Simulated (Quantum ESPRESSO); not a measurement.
# Core-hole calculation of the O K edge in GdO (F-43m), part 2 of 3

Aim: the near-edge shape at the O K edge of GdO (F-43m), and what the core hole does to it.

Quantum ESPRESSO 7.5; X-ray absorption near-edge structure, plane-wave PAW LDA, one-electron final states by a Lanczos continued fraction.

So far. Step 2 (The field without a hole): The mesh shows no gap, so the system is treated as a metal and the core electron is put at the Fermi level (neutral cell). Step 3 (Spectrum without a core hole, O atom 2): Main maxima below 24 eV (height): 1.1 eV (2.04), 5.2 eV (2.92), 8.4 eV (0.94), 10.4 eV (1.13), 14.2 eV (1.02) and 18.3 eV (0.99). A K edge sees empty p states on the absorber.

### 6. The atom with a core hole

Level of this step: all-electron atom with a core hole and its PAW potential, LDA, scalar-relativistic (Quantum ESPRESSO).

The frozen core must hold the hole, so the absorber gets a data set of its own.

Input file O.lda-n-kjpaw-1sch.ld1.in:

```
&input
   title='O', zed=8., rel=1, iswitch=3, dft='PZ',
   config='1s1 2s2 2p5'
/
&inputp
   file_pseudopw='O.lda-n-kjpaw-1sch.UPF', author='',
   lpaw=.true.,
   pseudotype=3,
   lloc=-1,
   rcloc=1.1,
   which_augfun='PSQ',
   rmatch_augfun_nc=.true.,
   nlcc=.true.,
   new_core_ps=.true.,
   rcore=0.7,
   tm=.true.,
   zval=7,
   lgipaw_reconstruction=.true., use_paw_as_gipaw=.true.
/
4
2S  1  0  2.00  0.00  1.00  1.30  0.0
2S  1  0  0.00  1.00  1.00  1.30  0.0
2P  2  1  5.00  0.00  0.90  1.35  0.0
2P  2  1  0.00  0.05  0.90  1.35  0.0
```

Launch:

```console
ld1.x < O.lda-n-kjpaw-1sch.ld1.in > O.lda-n-kjpaw-1sch.ld1.out
```

The log of the run:

```text
     [... banner and references ...]
PAW data will be used for GIPAW calculation
     --------------------------- All-electron run ----------------------------

     O
     scalar relativistic calculation

     atomic number is  8.00
     dft =PZ   lsd =0 sic =0 latt =0  beta=0.20 tr2=1.0E-14
     Exchange-correlation= PZ
                           (   1   1   0   0   0   0   0)
     mesh =1095 r(mesh) =  99.04343 a.u. xmin = -7.00 dx = 0.01250
     1 Ry =  13.60569312 eV, c = 137.03599908

     n l     nl                  e(Ry)          e(Ha)          e(eV)
     1 0     1S 1( 1.00)       -41.9355       -20.9678      -570.5619
     2 0     2S 1( 2.00)        -1.9275        -0.9637       -26.2246
     2 1     2P 1( 5.00)        -0.8665        -0.4332       -11.7888

     final scf error:  4.0E-15 reached in  24 iterations

     Etot =    -110.050736 Ry,     -55.025368 Ha,   -1497.316544 eV

     Ekin =     109.503055 Ry,      54.751527 Ha,    1489.864957 eV
     Encl =    -270.735536 Ry,    -135.367768 Ha,   -3683.544616 eV
     Eh   =      63.959833 Ry,      31.979916 Ha,     870.217855 eV
     Exc  =     -12.778088 Ry,      -6.389044 Ha,    -173.854739 eV

     normalization and overlap integrals

     s(1S/1S) =  1.000000  <r> =   0.1934  <r2> =    0.0503  r(max) =   0.1266
     s(1S/2S) = -0.000240
     s(2S/2S) =  1.000000  <r> =   1.0741  <r2> =    1.4086  r(max) =   0.8151
     s(2P/2P) =  1.000000  <r> =   1.0981  <r2> =    1.6070  r(max) =   0.7104

     ------------------------ End of All-electron run ------------------------

     --------------------- Generating PAW atomic setup --------------------

      Generating local potential from pseudized AE potential:
      Matching radius rcloc =   1.1000

[...]
(   1   1   0   0   0   0   0)
     mesh =1095 r(mesh) =  99.04343 a.u. xmin = -7.00 dx = 0.01250
     1 Ry =  13.60569312 eV, c = 137.03599908

     n l     nl                  e(Ry)          e(Ha)          e(eV)
[...]
final scf error:  4.0E-15 reached in  24 iterations

     Etot =    -110.050736 Ry,     -55.025368 Ha,   -1497.316544 eV

     Ekin =     109.503055 Ry,      54.751527 Ha,    1489.864957 eV
     Encl =    -270.735536 Ry,    -135.367768 Ha,   -3683.544616 eV
     Eh   =      63.959833 Ry,      31.979916 Ha,     870.217855 eV
     Exc  =     -12.778088 Ry,      -6.389044 Ha,    -173.854739 eV

     normalization and overlap integrals

     s(1S/1S) =  1.000000  <r> =   0.1934  <r2> =    0.0503  r(max) =   0.1266
     s(1S/2S) = -0.000240
     s(2S/2S) =  1.000000  <r> =   1.0741  <r2> =    1.4086  r(max) =   0.8151
     s(2P/2P) =  1.000000  <r> =   1.0981  <r2> =    1.6070  r(max) =   0.7104

     ------------------------ End of All-electron run ------------------------

     ---------------------- Testing the pseudopotential ----------------------

     O
     scalar relativistic calculation

     atomic number is  8.00   valence charge is  7.00
     dft = SLA  PZ   NOGX NOGC   lsd =0 sic =0 latt =0  beta=0.20 tr2=1.0E-14
     mesh =1095 r(mesh) =  99.04343 xmin = -7.00 dx = 0.01250

     n l     nl             e AE (Ry)        e PS (Ry)    De AE-PS (Ry)
     1 0     2S   1( 2.00)       -1.92747       -1.92748        0.00000
     2 1     2P   1( 5.00)       -0.86646       -0.86647        0.00001

     eps = 5.9E-18  iter =  4

     Etot =    -110.050736 Ry,     -55.025368 Ha,   -1497.316544 eV
     Etotps =   -50.907907 Ry,     -25.453954 Ha,    -692.637362 eV

     Ekin =      48.297585 Ry,      24.148792 Ha,     657.122117 eV
     Encl =    -128.150435 Ry,     -64.075217 Ha,   -1743.575486 eV
     Ehrt =      41.723026 Ry,      20.861513 Ha,     567.670689 eV
     Ecxc =     -12.778083 Ry,      -6.389042 Ha,    -173.854681 eV
     (Ecc =      -0.066544 Ry,      -0.033272 Ha,      -0.905381 eV)

     ---------------------- End of pseudopotential test ----------------------
```

It took 0.79 s on 1 MPI rank of Intel Xeon Platinum 8375C at 2.90GHz (Ice Lake), shared host; peak memory 0.12 GiB.

Removing the core electron and adding it to the valence shell costs the free atom 530.6 eV.

### 7. Supercell with XCH, O atom 2

The holes are 5.4 Å apart. The excited electron is kept in the cell, where it fills the lowest empty states and screens the hole.

Input file scf.in:

```
&control
   calculation='scf', prefix='x', pseudo_dir='../pp', outdir='tmp', tprnfor=.true.
/
&system
   ibrav=0, nat=8, ntyp=3, nbnd=43
   ecutwfc=50, ecutrho=360
   occupations='smearing', smearing='mv', degauss=0.015
/
&electrons
   conv_thr=8.0e-08, electron_maxstep=120
   mixing_beta=0.5
/
ATOMIC_SPECIES
Gd 1.0 Gd.lda-spdn-kjpaw.UPF
O0 1.0 O.lda-n-kjpaw-1sch.UPF
O 1.0 O.lda-n-kjpaw.UPF
CELL_PARAMETERS angstrom
  0.00000000 -5.40000000 0.00000000
  -5.40000000 0.00000000 0.00000000
  0.00000000 0.00000000 -5.40000000
ATOMIC_POSITIONS crystal
Gd   0.00000000 0.00000000 0.00000000
Gd   0.50000000 0.00000000 0.50000000
Gd   0.00000000 0.50000000 0.50000000
Gd   0.50000000 0.50000000 0.00000000
O0   0.25000000 0.25000000 0.25000000
O    0.75000000 0.25000000 0.75000000
O    0.25000000 0.75000000 0.75000000
O    0.75000000 0.75000000 0.25000000
K_POINTS automatic
5 5 5 0 0 0
```

Launch:

```console
OMP_NUM_THREADS=1 mpirun --oversubscribe --bind-to none -np 4 pw.x -nk 4 -in scf.in > scf.out
```

The log of the run:

```text
     [... banner and references ...]
[banner, memory and clock lines left out]
using ibrav=0 with symmetry is DISCOURAGED, use correct ibrav instead

     G-vector sticks info

     bravais-lattice index     =            0
     lattice parameter (alat)  =      10.2045  a.u.
     unit-cell volume          =    1062.6197 (a.u.)^3
     number of atoms/cell      =            8
     number of atomic types    =            3
     number of electrons       =        69.00
     number of Kohn-Sham states=           43
     kinetic-energy cutoff     =      50.0000  Ry
     charge density cutoff     =     360.0000  Ry
     scf convergence threshold =      8.0E-08
     mixing beta               =       0.5000
     number of iterations used =            8  plain     mixing
     Exchange-correlation= SLA  PZ   NOGX NOGC
                           (   1   1   0   0   0   0   0)

     celldm(1)=  10.204521  celldm(2)=   0.000000  celldm(3)=   0.000000
     celldm(4)=   0.000000  celldm(5)=   0.000000  celldm(6)=   0.000000

     crystal axes: (cart. coord. in units of alat)
               a(1) = (   0.000000  -1.000000   0.000000 )
               a(2) = (  -1.000000   0.000000   0.000000 )
               a(3) = (   0.000000   0.000000  -1.000000 )

     reciprocal axes: (cart. coord. in units 2 pi/alat)
               b(1) = ( -0.000000 -1.000000 -0.000000 )
               b(2) = ( -1.000000 -0.000000 -0.000000 )
               b(3) = ( -0.000000 -0.000000 -1.000000 )

     PseudoPot. #1 for Gd:     Pseudo is Projector augmented-wave + core cor, Zval = 11.0

     ../pp/O.lda-n-kjpaw-1sch.UPF
     Pseudo is Projector augmented-wave + core cor, Zval =  7.0
[...]
iteration # 14     ecut=    50.00 Ry     beta= 0.50
     Davidson diagonalization with overlap
     ethr =  1.31E-09,  avg # of iterations =  2.2

     End of self-consistent calculation

          k =-0.0000-0.0000-0.0000 (  6355 PWs)   bands (ev):

   -34.3223 -34.2669 -34.2669 -34.2669 -14.3933 -12.7911 -12.7911 -12.0809
   -12.0809 -12.0809 -11.9368 -11.9368 -11.9368 -11.7601 -11.7601 -11.7601
   -11.1673  -8.2096  -7.4922  -7.4922   1.0330   1.0330   1.0330   4.5210
     4.5210   4.5210   5.3488   5.3488   5.3488   5.9902   5.9902   5.9902
     8.3892  10.1863  10.1863  10.2153  11.1764  11.1764  11.1764  13.1898
    13.1898  14.8232  14.8232

     [... bands of 9 further k-points ...]

     the Fermi energy is    10.5163 ev

!    total energy              =   -2341.96058580 Ry
     total all-electron energy =    -90670.265894 Ry
     estimated scf accuracy    <       0.00000005 Ry
     smearing contrib. (-TS)   =       0.00122445 Ry
     internal energy E=F+TS    =   -2341.96181025 Ry

     The total energy is F=E-TS. E is the sum of the following terms:
     one-electron contribution =    -115.21035518 Ry
     hartree contribution      =      94.46632134 Ry
     xc contribution           =    -281.28087556 Ry
     ewald contribution        =    -331.05069648 Ry
     one-center paw contrib.   =   -1708.88620437 Ry

     convergence has been achieved in  14 iterations

     Forces acting on atoms (cartesian axes, Ry/au):

     atom    1 type  1   force =     0.03048551    0.03048551    0.03048551
     atom    2 type  1   force =     0.03048551   -0.03048551   -0.03048551
     atom    3 type  1   force =    -0.03048551    0.03048551   -0.03048551
[...]
atom    7 type  3   force =    -0.00000000   -0.00000000   -0.00000000
     atom    8 type  3   force =    -0.00000000   -0.00000000   -0.00000000

     Total force =     0.105605     Total SCF correction =     0.000216

     XML data file, charge density, pseudopotentials, collected wavefunctions
```

Run time: 29 s. Hardware: 4 MPI ranks; peak memory 0.24 GiB; 1.9 min of CPU time.

Energy with the hole: -1233631.813 eV, cores included.

### 8. Spectrum with XCH, O atom 2

The Lanczos recursion gives the spectrum without computing empty bands; each polarisation needs a run of its own on the full k mesh. xe0 is set between filled and empty states, and states below it are cut, here at the Fermi level, which holds the excited electron. The file of filecore holds the core orbital, taken from the hole-free data set.

Input file xspectra.in:

```
&input_xspectra
   calculation='xanes_dipole', edge='K'
   prefix='x', outdir='tmp', xiabs=2, xe0=10.5163
   xonly_plot=.false., x_save_file='xanes.sav'
   xniter=3000, xcheck_conv=20, xerror=0.005
   xcoordcrys=.false., xepsilon(1)=1, xepsilon(2)=0, xepsilon(3)=0
/
&plot
   xnepoint=413, xemin=-10, xemax=45, terminator=.true., cut_occ_states=.true.
   xgamma=0.4
/
&pseudos
   filecore='../O.wfc'
/
&cut_occ
   cut_desmooth=0.1, cut_stepl=0.05, cut_stepu=0.05, cut_ierror=1e-5
/
6 6 6 0 0 0
```

Launch:

```console
OMP_NUM_THREADS=1 mpirun --oversubscribe --bind-to none -np 4 xspectra.x -nk 4 -in xspectra.in > xspectra.out
```

The log of the run:

```text
     [... banner and references ...]
Reading input_file

     calculation: xanes_dipole

     xepsilon  [cartesian coordinates]:   1.000000   0.000000   0.000000

     xonly_plot: FALSE
        => complete calculation: Lanczos + spectrum plot

     filecore (core-wavefunction file): ../O.wfc

     main plot parameters:
        cut_occ_states: TRUE
        gamma_mode:  constant
        -> using xgamma [eV]:  0.40
        xemin [eV]: -10.00
        xemax [eV]:  45.00
        xnepoint:  413
        xe0 [eV]:  10.516300 (energy zero read in input file)

     WARNING: variable ef_r is obsolete

                      Reading SCF save directory: x.save

     tmp/x.save/

     Exchange-correlation= PZ
                           (   1   1   0   0   0   0   0)

     G-vector sticks info

                           Getting the Fermi energy

     From SCF save directory:
        ehomo [eV]:   10.7965 (highest occupied level)
        elumo [eV]:   10.9036 (lowest occupied level)
        ef    [eV]:   10.7965

     -> ef (in eV) will be written in x_save_file

                           Energy zero of the spectrum

     -> ef will NOT be used as energy zero of the spectrum
       (because xe0 read in input file)

     G-vector sticks info

     bravais-lattice index     =            0
     lattice parameter (alat)  =      10.2045  a.u.
     unit-cell volume          =    1062.6197 (a.u.)^3
     number of atoms/cell      =            8
     number of atomic types    =            3
     number of electrons       =        69.00
     number of Kohn-Sham states=           43
     kinetic-energy cutoff     =      50.0000  Ry
     charge density cutoff     =     360.0000  Ry
     Exchange-correlation= PZ
                           (   1   1   0   0   0   0   0)

     celldm(1)=  10.204521  celldm(2)=   0.000000  celldm(3)=   0.000000
     celldm(4)=   0.000000  celldm(5)=   0.000000  celldm(6)=   0.000000

     crystal axes: (cart. coord. in units of alat)
               a(1) = (   0.000000  -1.000000   0.000000 )
               a(2) = (  -1.000000   0.000000   0.000000 )
               a(3) = (   0.000000   0.000000  -1.000000 )

     reciprocal axes: (cart. coord. in units 2 pi/alat)
               b(1) = ( -0.000000 -1.000000 -0.000000 )
               b(2) = ( -1.000000 -0.000000 -0.000000 )
               b(3) = ( -0.000000 -0.000000 -1.000000 )

     PseudoPot. #1 for Gd:     Pseudo is Projector augmented-wave + core cor, Zval = 11.0

     ../pp/O.lda-n-kjpaw-1sch.UPF
     Pseudo is Projector augmented-wave + core cor, Zval =  7.0
     Shape of augmentation charge: PSQ
     Using radial grid of 1095 points,  4 beta functions with:
                l(1) =   0
                l(2) =   0
                l(3) =   1
                l(4) =   1
     Q(r) pseudized with 0 coefficients

     ../pp/O.lda-n-kjpaw.UPF
     Pseudo is Projector augmented-wave + core cor, Zval =  6.0
     Shape of augmentation charge: PSQ
     Using radial grid of 1095 points,  4 beta functions with:
                l(1) =   0
                l(2) =   0
                l(3) =   1
                l(4) =   1
     Q(r) pseudized with 0 coefficients

     atomic species   valence    mass     pseudopotential
     Gd               11.00     1.00000     Gd( 1.00)
     O0                7.00     1.00000     O ( 1.00)
     O                 6.00     1.00000     O ( 1.00)

     24 Sym. Ops. (no inversion) found

   Cartesian axes

     site n.     atom                  positions (alat units)
         1        Gd     tau(   1) = (   0.0000000   0.0000000   0.0000000  )
         2        Gd     tau(   2) = (   0.0000000  -0.5000000  -0.5000000  )
         3        Gd     tau(   3) = (  -0.5000000   0.0000000  -0.5000000  )
         4        Gd     tau(   4) = (  -0.5000000  -0.5000000   0.0000000  )
         5        O0     tau(   5) = (  -0.2500000  -0.2500000  -0.2500000  )
         6        O      tau(   6) = (  -0.2500000  -0.7500000  -0.7500000  )
         7        O      tau(   7) = (  -0.7500000  -0.2500000  -0.7500000  )
         8        O      tau(   8) = (  -0.7500000  -0.7500000  -0.2500000  )

     number of k points=   216  Marzari-Vanderbilt smearing, width (Ry)=  0.0150

     Number of k-points >= 100: set verbosity='high' to print them.

     Dense  grid:   122465 G-vectors     FFT dimensions: (  64,  64,  64)

     Smooth grid:    50685 G-vectors     FFT dimensions: (  48,  48,  48)

     The potential is recalculated from file :
     tmp/x.save/charge-density

     Starting wfcs are   68 atomic wfcs
     Checking if some PAW data can be deallocated...

               Reading core wavefunction file for the absorbing atom

     ../O.wfc successfully read

                              Attributing the PAW radii
                     for the absorbing atom [units: Bohr radius]

        PAW proj 1: r_paw(l= 0)= 1.95  (1.5*r_cut)
        PAW proj 2: r_paw(l= 0)= 1.95  (1.5*r_cut)
        PAW proj 3: r_paw(l= 1)= 2.03  (1.5*r_cut)
        PAW proj 4: r_paw(l= 1)= 2.03  (1.5*r_cut)

        NB: The calculation will not necessary use all these r_paw values.
            - For a edge in the electric-dipole approximation,
              only the r_paw(l=1) values are used.
            - For a K edge in the electric-quadrupole approximation,
              only the r_paw(l=2) values are used.

            - For a L2 or L3 edge in the electric-quadrupole approximation,

              all projectors (s, p and d) are used.

                          Starting XANES calculation
                     in the electric dipole approximation

     Method of calculation based on the Lanczos recursion algorithm
        - STEP 1: Construction of a kpoint-dependent Lanczos basis,
          in which the Hamiltonian is tridiagonal (each 'iter'
          corresponds to the calculation of one more Lanczos vector)
        - STEP 2: Calculation of the cross-section as a continued fraction
          averaged over the k-points.

     ... Begin STEP 1 ...

        Radial transition matrix element(s) used in the calculation of the
        initial vector of the Lanczos basis (|tilde{phi}_abs> normalized)
        | For PAW proj. (l=1) #1: radial matrix element =   0.161351071
        | For PAW proj. (l=1) #2: radial matrix element =   0.207521030

NB: the    54 k-point are not all listed below because npool=  4
        |-------------------------------------------------------------
        ! k-point #     1:  (-0.0000, -0.0000, -0.0000),  0.0093,   1
        |-------------------------------------------------------------
 okvan= T
        |   Norm of the initial Lanczos vector: 0.11106983E+00
        |   Estimated error at iter     20:   1.00528469
        |   Estimated error at iter     40:   0.55186824
        |   Estimated error at iter     60:   0.25455421
        |   Estimated error at iter     80:   0.09635153
        |   Estimated error at iter    100:   0.04032235
[...]
!   => CONVERGED at iter    220 with error=  0.00013110
        |-------------------------------------------------------------
        ! k-point #     2:  (-0.0000, -0.0000, -0.1667),  0.0093,   1
        |-------------------------------------------------------------
 okvan= T
        |   Norm of the initial Lanczos vector: 0.11108250E+00
[...]
!   => CONVERGED at iter    260 with error=  0.00343679
        |-------------------------------------------------------------
     [... 51 further k-points ...]
        ! k-point #    54:  (-0.3333, -0.1667, -0.8333),  0.0093,   1
        |-------------------------------------------------------------
 okvan= T
        |   Norm of the initial Lanczos vector: 0.11107201E+00
[...]
|   Estimated error at iter    380:   0.00997057
        |   Estimated error at iter    400:   0.00839637
        |   Estimated error at iter    420:   0.00810613
        !   => CONVERGED at iter    440 with error=  0.00354690

     Results of STEP 1 successfully written in x_save_file
     x_save_file name:
     ->  xanes.sav
     x_save_file version:  2

     ... End STEP 1 ...

     ... Begin STEP 2 ...

     The spectrum is calculated using the following parameters:
        xe0 [eV]:   10.5163
        the occupied states are elimintate from the spectrum
        xemin [eV]: -10.00
        xemax [eV]:  45.00
        xnepoint:  413
        constant broadening parameter [eV]:    0.400
        Core level energy [eV]:  -543.1
         (from electron binding energy of neutral atoms in X-ray data booklet)

     Cross-section successfully written in xanes.dat

     ... End STEP 2 ...

                                END JOB XSpectra
```

Elapsed: 99 s, on 4 MPI ranks; peak memory 0.18 GiB.

The O K spectrum, O atom 2, excited-electron core hole (neutral cell) (energy from the energy zero of the input (xe0, at the border of filled and empty states); intensity scaled to a mean of 1 over the first 20 eV; the points at xe0, where the cut of filled states can leave a spike, are interpolated):

```tsv
E (eV)	intensity
-2.0	0.09
-1.0	0.22
0.0	1.05
1.0	1.66
2.0	0.74
3.0	0.92
4.0	1.51
5.0	2.29
6.0	0.66
7.0	0.52
8.0	1.02
9.0	0.82
10.0	0.94
11.0	0.95
12.0	0.88
13.0	0.95
14.0	1.04
15.0	0.63
16.0	0.98
17.0	0.84
18.0	0.93
19.0	0.65
20.0	0.61
21.0	0.62
22.0	0.83
23.0	0.97
24.0	0.91
25.0	0.80
26.0	0.71
27.0	0.92
28.0	0.68
29.0	0.63
30.0	0.55
31.0	0.66
32.0	0.84
```

Main maxima below 24 eV (height): 0.8 eV (1.85), 4.7 eV (2.98), 8.2 eV (1.03), 10.6 eV (1.09), 13.8 eV (1.12) and 23.4 eV (1.03). 

The total-energy difference is 534.74 eV. One term is added: -8.83 eV, since the hole is spin-paired here and a spin-polarised one costs that much less in the free atom (computed apart). The photon energy is then 525.91 eV. The functional leaves an error in such absolute values: in the free atom LDA prices this hole 4.1 eV below PBE (computed apart), and PBE is itself good to a few eV.

(Continued in part 3 of 3.)

[Banner, clock and machine lines of the logs are left out without a mark of their own.]

[Logs are printed without paths, hosts, clocks, repeated set-up lines and the standing remarks that a program may print on its own settings, such as how far it seeks lower states.]

[Hosts, paths, dates, database ids (printed as entryN), source tags and the programs' standing remarks are cut or masked in the printed files.]

[Lists of maxima count a maximum above −3 eV only where it reaches 4 % of the highest in the window and stands out from its surroundings by 2 % of it (1.5 % where it reaches 55 %); shoulders and weaker maxima are passed over, and of the rest the first, up to two pre-edge ones and the few strongest are named.]
